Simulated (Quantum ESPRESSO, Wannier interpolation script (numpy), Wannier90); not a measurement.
# 2H CoCl2 monolayer: intrinsic Hall effects, part 2 of 3

Wanted: a Wannier model of 2H CoCl2 monolayer with spin–orbit coupling, checked against the run, and its Hall response.

Quantum ESPRESSO and Wannier90; PBE, plane waves, spinors with spin–orbit coupling; Wannier interpolation.

So far. Step 3 (Relaxation): Over 10 geometries the lattice constant goes from 3.189 to 3.327 Å and the thickness between the outer atoms from 3.09 to 3.01 Å; the total force ends at 0.001 eV/Å. Step 4 (SCF on spinors): The run ends ferromagnetic, in the typed pattern.

### 8. Wannier90

Level of this step: PBE plane-wave DFT on spinors with spin-orbit coupling, PseudoDojo norm-conserving fully relativistic potentials; Wannier functions (Wannier90).

The subspace is chosen for smoothness across the zone with the frozen states kept; with no localisation steps the functions are the projections of the trial orbitals on that subspace.

w.win

```
num_wann = 28
num_bands = 94
exclude_bands = 1-8
dis_win_max = 20.57
dis_froz_max = 2.01
dis_num_iter = 100
dis_conv_tol = 1e-7
dis_mix_ratio = 0.8
num_iter = 0
conv_tol = 1e-6
conv_window = 4
num_print_cycles = 50
guiding_centres = true
spinors = true
spn_formatted = true
write_u_matrices = true
begin projections
f=0.000000,0.000000,0.500000:s;d
f=0.333333,0.666667,0.594324:s;p
f=0.333333,0.666667,0.405676:s;p
end projections
begin unit_cell_cart
ang
 3.32725418 0.00000000 0.00000000
 -1.66362709 2.88148664 0.00000000
 0.00000000 0.00000000 15.95000000
end unit_cell_cart
begin atoms_frac
Co 0.00000000 0.00000000 0.50000000
Cl 0.33333333 0.66666667 0.59432399
Cl 0.33333333 0.66666667 0.40567601
end atoms_frac
mp_grid = 5 5 1
begin kpoints
 0.0000000000 0.0000000000 0.0000000000
 0.0000000000 0.2000000000 0.0000000000
 0.0000000000 0.4000000000 0.0000000000
 ... (the rest of the uniform mesh)
end kpoints
```

The run is started by

```sh
OMP_NUM_THREADS=1 mpirun -n 4 wannier90.x w > wannier90.out
```

The log of the run:

```text
[excerpt: banners, tables of k-points and intermediate centres left out]
                                    SYSTEM
                                    ------
                              Lattice Vectors (Ang)
                    a_1     3.327254   0.000000   0.000000
                    a_2    -1.663627   2.881487   0.000000
                    a_3     0.000000   0.000000  15.950000
                   Unit Cell Volume:     152.91964  (Ang^3)
                        Reciprocal-Space Vectors (Ang^-1)
                    b_1     1.888400   1.090268  -0.000000
                    b_2     0.000000   2.180536   0.000000
                    b_3     0.000000  -0.000000   0.393930
 *----------------------------------------------------------------------------*
 |   Site       Fractional Coordinate          Cartesian Coordinate (Ang)     |
 +----------------------------------------------------------------------------+
 | co   1   0.00000   0.00000   0.50000   |    0.00000   0.00000   7.97500    |
 | cl   1   0.33333   0.66667   0.59432   |   -0.00000   1.92099   9.47947    |
 | cl   2   0.33333   0.66667   0.40568   |   -0.00000   1.92099   6.47053    |
 *----------------------------------------------------------------------------*
                                ------------
                                K-POINT GRID
                                ------------
             Grid size =  5 x  5 x  1      Total points =   25
 *---------------------------------- MAIN ------------------------------------*
 |  Number of Wannier Functions               :                28             |
 |  Number of Objective Wannier Functions     :                28             |
[... cut ...]
 | Iter  Delta Spread     RMS Gradient      Spread (Ang^2)  |<-- CONV
 +--------------------------------------------------------------------+<-- CONV
 Initial State
      0     0.280E+02     0.0000000000       27.9667305146  <-- CONV
 Final State
  WF centre and spread    1  ( -0.000027,  0.000016,  7.975000 )     1.81276135
  WF centre and spread    2  ( -0.000040,  0.000023,  7.975000 )     1.93098306
  WF centre and spread    3  (  0.000000, -0.000000,  7.975000 )     0.53101538
  WF centre and spread    4  (  0.000000, -0.000000,  7.975000 )     0.60177385
  WF centre and spread    5  ( -0.000000, -0.002950,  7.975000 )     0.48288914
  WF centre and spread    6  ( -0.000000, -0.003047,  7.975000 )     0.57427554
  WF centre and spread    7  ( -0.000000,  0.002967,  7.975000 )     0.48288948
  WF centre and spread    8  ( -0.000000,  0.003068,  7.975000 )     0.57427555
  WF centre and spread    9  (  0.000000, -0.013878,  7.975000 )     0.52424354
  WF centre and spread   10  (  0.000000, -0.028161,  7.975000 )     0.63538051
  WF centre and spread   11  ( -0.000000,  0.013889,  7.975000 )     0.52424371
  WF centre and spread   12  ( -0.000000,  0.028186,  7.975000 )     0.63538123
  WF centre and spread   13  ( -0.000015,  1.921000,  9.466394 )     0.83896208
  WF centre and spread   14  ( -0.000015,  1.921000,  9.466497 )     0.84271533
  WF centre and spread   15  ( -0.000001,  1.920992,  9.442498 )     1.26873594
  WF centre and spread   16  ( -0.000002,  1.920992,  9.446888 )     1.29448659
  WF centre and spread   17  (  0.000015,  1.930097,  9.417823 )     1.26215700
  WF centre and spread   18  (  0.000014,  1.932020,  9.421922 )     1.27954954
  WF centre and spread   19  ( -0.000000,  1.911672,  9.417825 )     1.26215580
  WF centre and spread   20  ( -0.000001,  1.909691,  9.421924 )     1.27954677
  WF centre and spread   21  ( -0.000015,  1.921000,  6.483606 )     0.83896208
  WF centre and spread   22  ( -0.000015,  1.921000,  6.483503 )     0.84271533
  WF centre and spread   23  ( -0.000001,  1.920992,  6.507502 )     1.26873594
  WF centre and spread   24  ( -0.000002,  1.920992,  6.503112 )     1.29448659
  WF centre and spread   25  (  0.000015,  1.930097,  6.532177 )     1.26215701
  WF centre and spread   26  (  0.000014,  1.932020,  6.528078 )     1.27954954
  WF centre and spread   27  ( -0.000000,  1.911672,  6.532175 )     1.26215581
  WF centre and spread   28  ( -0.000001,  1.909691,  6.528076 )     1.27954676
  Sum of centres and spreads ( -0.000079, 30.735041,223.300000 )    27.96673042
         Spreads (Ang^2)       Omega I      =    20.544673568
        ================       Omega D      =     0.013724106
                               Omega OD     =     7.408332841
    Final Spread (Ang^2)       Omega Total  =    27.966730515
 Writing checkpoint file w.chk... done
 *---------------------------------------------------------------------------*
 |                               PLOTTING                                    |
 *---------------------------------------------------------------------------*
 All done: wannier90 exiting
```

This step gave:

```
gauge-invariant spread : 20.54 Å²
diagonal spread        : 0.01372 Å²
off-diagonal spread    : 7.408 Å²
total spread           : 27.97 Å²
```

### 9. Check of the interpolation

Before any sum the model is held against the path.

w.win

```
(the same file with)
geninterp = true
```

The run is started by

```sh
OMP_NUM_THREADS=1 postw90.x w > geninterp.out
```

The log of the run:

```text
[excerpt: banners, tables of k-points and intermediate centres left out]
                                    SYSTEM
                                    ------
                              Lattice Vectors (Ang)
                    a_1     3.327254   0.000000   0.000000
                    a_2    -1.663627   2.881487   0.000000
                    a_3     0.000000   0.000000  15.950000
                   Unit Cell Volume:     152.91964  (Ang^3)
                        Reciprocal-Space Vectors (Ang^-1)
                    b_1     1.888400   1.090268  -0.000000
                    b_2     0.000000   2.180536   0.000000
                    b_3     0.000000  -0.000000   0.393930
 *----------------------------------------------------------------------------*
 |   Site       Fractional Coordinate          Cartesian Coordinate (Ang)     |
 +----------------------------------------------------------------------------+
 | co   1   0.00000   0.00000   0.50000   |    0.00000   0.00000   7.97500    |
 | cl   1   0.33333   0.66667   0.59432   |   -0.00000   1.92099   9.47947    |
 | cl   2   0.33333   0.66667   0.40568   |   -0.00000   1.92099   6.47053    |
 *----------------------------------------------------------------------------*
 *-------------------------------- POSTW90 -----------------------------------*
 |  Number of Wannier Functions               :                28             |
 |  Number of electrons per state             :                 1             |
 |  Scissor shift applied to conduction bands :             0.000             |
 |  Number of valence bands                   :       not defined             |
 |  Fermi energy (eV)                         :             0.000             |
 |  Output verbosity (1=low, 5=high)          :                 1             |
[... cut ...]
 *----------------------------------------------------------------------------*
 *----------------------------------------------------------------------------*
 *------------------------Generic Band Interpolation--------------------------*
 |  Compute Properties at given k-points      :                 T             |
 |  Calculate band gradients                  :                 F             |
 |  Write data into a single file             :                 T             |
 *----------------------------------------------------------------------------*
 *---------------------------------- K-MESH ----------------------------------*
 +----------------------------------------------------------------------------+
 |                    Distance to Nearest-Neighbour Shells                    |
 |                    ------------------------------------                    |
 |          Shell             Distance (Ang^-1)          Multiplicity         |
 |          -----             -----------------          ------------         |
 +----------------------------------------------------------------------------+
 | The b-vectors are chosen automatically                                     |
 | The following shells are used:                       1,  2                 |
 +----------------------------------------------------------------------------+
 |                        Shell   # Nearest-Neighbours                        |
 |                        -----   --------------------                        |
 |                          1               2                                 |
 |                          2               6                                 |
 +----------------------------------------------------------------------------+
 | Completeness relation is fully satisfied [Eq. (B1), PRB 56, 12847 (1997)]  |
 +----------------------------------------------------------------------------+
 |                  b_k Vectors (Ang^-1) and Weights (Ang^2)                  |
 |                  ----------------------------------------                  |
 |            No.         b_k(x)      b_k(y)      b_k(z)        w_b           |
 |            ---        --------------------------------     --------        |
 +----------------------------------------------------------------------------+
 |                           b_k Directions (Ang^-1)                          |
 |                           -----------------------                          |
 |            No.           x           y           z                         |
 |            ---        --------------------------------                     |
 +----------------------------------------------------------------------------+
 Reading restart information from file w.chk :
 written on   at 03:32:48 ... done
 *---------------------------------------------------------------------------*
 |                      Generic Band Interpolation routines                  |
 *---------------------------------------------------------------------------*
 |                                All done.                                  |
 *---------------------------------------------------------------------------*
 *===========================================================================*
 *===========================================================================*
 All done: postw90 exiting
```

Wannier model against the run's bands. The electronic bands at the labelled points (eV, zero at the Fermi level; # counts the bands kept):

```
  point    #16    #17    #18    #19    #20   #21   #22   #23
      Γ  -1.17  -1.17  -0.88   0.27   0.34  0.57  0.66  4.79
halfway  -1.71  -1.19  -1.05  -0.02   0.08  0.69  0.97  6.02
      M  -1.23  -1.14  -1.07  -0.17  -0.05  1.10  1.18  6.21
halfway  -1.45  -1.18  -0.97  -0.39   0.24  1.01  1.19  6.33
      K  -1.66  -1.15  -0.76  -0.61   0.38  1.04  1.13  6.44
halfway  -1.73  -1.21  -1.08  -0.09   0.09  0.62  1.11  6.16
      Γ  -1.17  -1.17  -0.88   0.27   0.34  0.57  0.66  4.79
```

The same for DFT:

```
point    #16    #17    #18    #19    #20   #21   #22   #23
    Γ  -1.17  -1.17  -0.88   0.27   0.34  0.57  0.66  3.37
    M  -1.23  -1.14  -1.07  -0.17  -0.05  1.10  1.19  4.07
    K  -1.66  -1.15  -0.75  -0.61   0.40  1.04  1.12  5.07
    Γ  -1.17  -1.17  -0.88   0.27   0.34  0.57  0.66  3.37
```

Numbers from this step:

```yaml
miss_along_the_path_near_the_fermi_energy_r_m_s: 0.0037 eV
miss_along_the_path_near_the_fermi_energy_largest: 0.0195 eV
```

### 10. Hall conductivity by postw90

postw90 sums the same curvature point by point at zero temperature, here on a coarse mesh as a check of size and sign.

w.win

```
(the same file with)
berry = true
berry_task = ahc
berry_kmesh = 55 55 1
fermi_energy_min = -1.9864
fermi_energy_max = 0.0136
fermi_energy_step = 0.1
```

The run is started by

```sh
OMP_NUM_THREADS=1 mpirun -n 4 postw90.x w > ahc.out
```

The log of the run:

```text
[excerpt: banners, tables of k-points and intermediate centres left out]
                                    SYSTEM
                                    ------
                              Lattice Vectors (Ang)
                    a_1     3.327254   0.000000   0.000000
                    a_2    -1.663627   2.881487   0.000000
                    a_3     0.000000   0.000000  15.950000
                   Unit Cell Volume:     152.91964  (Ang^3)
                        Reciprocal-Space Vectors (Ang^-1)
                    b_1     1.888400   1.090268  -0.000000
                    b_2     0.000000   2.180536   0.000000
                    b_3     0.000000  -0.000000   0.393930
 *----------------------------------------------------------------------------*
 |   Site       Fractional Coordinate          Cartesian Coordinate (Ang)     |
 +----------------------------------------------------------------------------+
 | co   1   0.00000   0.00000   0.50000   |    0.00000   0.00000   7.97500    |
 | cl   1   0.33333   0.66667   0.59432   |   -0.00000   1.92099   9.47947    |
 | cl   2   0.33333   0.66667   0.40568   |   -0.00000   1.92099   6.47053    |
 *----------------------------------------------------------------------------*
 *-------------------------------- POSTW90 -----------------------------------*
 |  Number of Wannier Functions               :                28             |
 |  Number of electrons per state             :                 1             |
 |  Scissor shift applied to conduction bands :             0.000             |
 |  Number of valence bands                   :       not defined             |
 |  Fermi energy     :      21 steps from   -1.986 to    0.014 eV             |
 |  Output verbosity (1=low, 5=high)          :                 1             |
[... cut ...]
 ==========     0.0000     0.0000   184.0630
 Fermi energy (ev):   -0.9864
  Points triggering refinement:    0( 0.00%)
 AHC (S/cm)       x          y          z
 ==========     0.0000     0.0000    98.6218
 Fermi energy (ev):   -0.8864
  Points triggering refinement:    0( 0.00%)
 AHC (S/cm)       x          y          z
 ==========     0.0000    -0.0000    35.5042
 Fermi energy (ev):   -0.7864
  Points triggering refinement:    0( 0.00%)
 AHC (S/cm)       x          y          z
 ==========    -0.0000    -0.0000    -5.6054
 Fermi energy (ev):   -0.6864
  Points triggering refinement:    0( 0.00%)
 AHC (S/cm)       x          y          z
 ==========    -0.0000    -0.0000    -7.4556
 Fermi energy (ev):   -0.5864
  Points triggering refinement:    0( 0.00%)
 AHC (S/cm)       x          y          z
 ==========     0.0000     0.0000    -0.0000
 Fermi energy (ev):   -0.4864
  Points triggering refinement:    0( 0.00%)
 AHC (S/cm)       x          y          z
 ==========     0.0000     0.0000    -0.0000
 Fermi energy (ev):   -0.3864
  Points triggering refinement:    0( 0.00%)
 AHC (S/cm)       x          y          z
 ==========     0.0000     0.0000   210.1044
 Fermi energy (ev):   -0.2864
  Points triggering refinement:    0( 0.00%)
 AHC (S/cm)       x          y          z
 ==========     0.0000     0.0000   122.9905
 Fermi energy (ev):   -0.1864
  Points triggering refinement:    0( 0.00%)
 AHC (S/cm)       x          y          z
 ==========    -0.0000    -0.0000    64.8286
 Fermi energy (ev):   -0.0864
  Points triggering refinement:    0( 0.00%)
 AHC (S/cm)       x          y          z
 ==========    -0.0000    -0.0000    59.4957
 Fermi energy (ev):    0.0136
  Points triggering refinement:    0( 0.00%)
 AHC (S/cm)       x          y          z
 ==========    -0.0000    -0.0000    48.6949
 *===========================================================================*
 *===========================================================================*
 All done: postw90 exiting
```

T = 0 K, mesh [55, 55, 1]. Table of anomalous Hall conductivity, xy by shift of the Fermi energy, zero at the Fermi energy typed for the model:

```
shift of the Fermi energy (eV)  anomalous Hall conductivity, xy (e²/h)
                        -1.000                                  -0.146
                        -0.900                                  -0.182
                        -0.800                                  -0.322
                        -0.700                                   -0.49
                        -0.600                                  -0.302
                        -0.500                                  -0.174
                        -0.400                                  -0.092
                        -0.300                                  -0.035
                        -0.200                                   0.036
                        -0.100                                   0.758
                         0.000                                   0.406
                         0.100                                   0.146
                         0.200                                  -0.023
                         0.300                                  -0.031
                         0.400                                       0
                         0.500                                       0
                         0.600                                   0.865
                         0.700                                   0.506
                         0.800                                   0.267
                         0.900                                   0.245
                         1.000                                   0.201
```

The scan is centred on the Fermi energy typed for the model. At zero temperature and on this coarse mesh it is a rough check: at zero shift it gives 0.406 against 0.469 from the script's dense sum.

(Part 2 of 3 ends here.)

[Logs and program files are shortened in this print: banners, set-up blocks, solver, clock and traceback lines can be left out without a mark of their own.]

[Logs are printed without paths, hosts, clocks, repeated set-up lines and the standing remarks that a program may print on its own settings, such as how far it seeks lower states.]

[Hosts, paths, dates, database ids (printed as entryN), source tags and the programs' standing remarks are cut or masked in the printed files.]

[Where a cell is said to come from a database of computed structures, the database is the Materials Project.]

[Lattice constants of own cells that a recipe calls measured were typed without a cited source.]

[This study's Quantum ESPRESSO runs used version 7.5.]
